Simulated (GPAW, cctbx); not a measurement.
# What do these deviations say about the bonding?

Co2BiB2, I4/mmm (no. 139), a = 3.6622 Å, b = 3.6622 Å, c = 10.0971 Å, α = 90.00°, β = 90.00°, γ = 90.00°.

| atom | mult. | x | y | z |
| --- | --- | --- | --- | --- |
| Bi1 | 2 | 0 | 0 | 0 |
| Co1 | 4 | 1/2 | 0 | 1/4 |
| B1 | 4 | 1/2 | 1/2 | 0.1812 |

The cell comes from substitution in a known structure type and wasn't matched to any measured phase.

Absolute values of the static structure factors of the conventional cell from DFT (PBE, GPAW) against free spherical atoms, in electrons:

| hkl | d (Å) | free atoms | crystal |
| --- | --- | --- | --- |
| 002 | 5.048 | 47.13 | 45.44 |
| 101 | 3.443 | 143.77 | 143.42 |
| 110 | 2.590 | 67.55 | 67.33 |
| 004 | 2.524 | 223.29 | 223.84 |
| 103 | 2.478 | 150.42 | 151.05 |
| 112 | 2.304 | 212.62 | 212.44 |
| 200 | 1.831 | 211.27 | 211.01 |
| 114 | 1.808 | 53.51 | 54.03 |
| 105 | 1.768 | 120.50 | 119.98 |
| 202 | 1.721 | 49.30 | 49.49 |

**Question.** Which way does charge move, and which reflections show it best?

Project each element's phase sum on the total phase. At low angle |F| should rise if density moves to atoms that scatter in phase and fall if it moves to atoms that scatter against it.

| hkl | Bi in phase | Co in phase | B in phase | change (e) | (%) |
| --- | --- | --- | --- | --- | --- |
| 002 | +2.0 | -4.0 | -2.6 | -1.68 | -3.6 |
| 101 | +2.0 | 0.0 | -1.7 | -0.35 | -0.2 |
| 110 | +2.0 | -4.0 | +4.0 | -0.22 | -0.3 |
| 004 | +2.0 | +4.0 | -0.6 | +0.56 | +0.2 |
| 103 | +2.0 | 0.0 | +3.9 | +0.63 | +0.4 |
| 112 | +2.0 | +4.0 | -2.6 | -0.18 | -0.1 |
| 200 | +2.0 | +4.0 | +4.0 | -0.26 | -0.1 |
| 114 | +2.0 | -4.0 | -0.6 | +0.52 | +1.0 |

Low-angle reflections that set elements apart and change by more than 0.05 e: 002, 101, 110, 004, 103, 112 and 114. The real-space density gives Voronoi charges Bi +0.46, Co -0.08, B -0.15 e. The signs that these charges predict hold for 002, 101, 110 and 112 and fail for 004, 103 and 114, so the simple rule can't give the direction here. The reflections see the density near the nuclei and the atoms' change of size and shape; Voronoi cells count what crosses the midplanes.

Run times and hardware (Co2BiB2), on shared hosts:

| program | run | level | atoms | k-mesh | cutoff | hardware | wall time |
| --- | --- | --- | --- | --- | --- | --- | --- |
| GPAW | relaxation | PBE, spin-polarised | 5 | 6×6×6 | 670 eV | 4 MPI ranks of Arm Neoverse N1 | 19 min |
| GPAW | SCF and density | PBE, spin-polarised | 5 | 7×7×7 | 550 eV | 4 MPI ranks of Arm Neoverse N1 | 1.9 min |
| cctbx | structure factors | – | – | – | – | 1 thread of Arm Neoverse N1 | 0.52 s |

Each time is that of one step. Some steps read the files of earlier runs, which need not all be listed here.
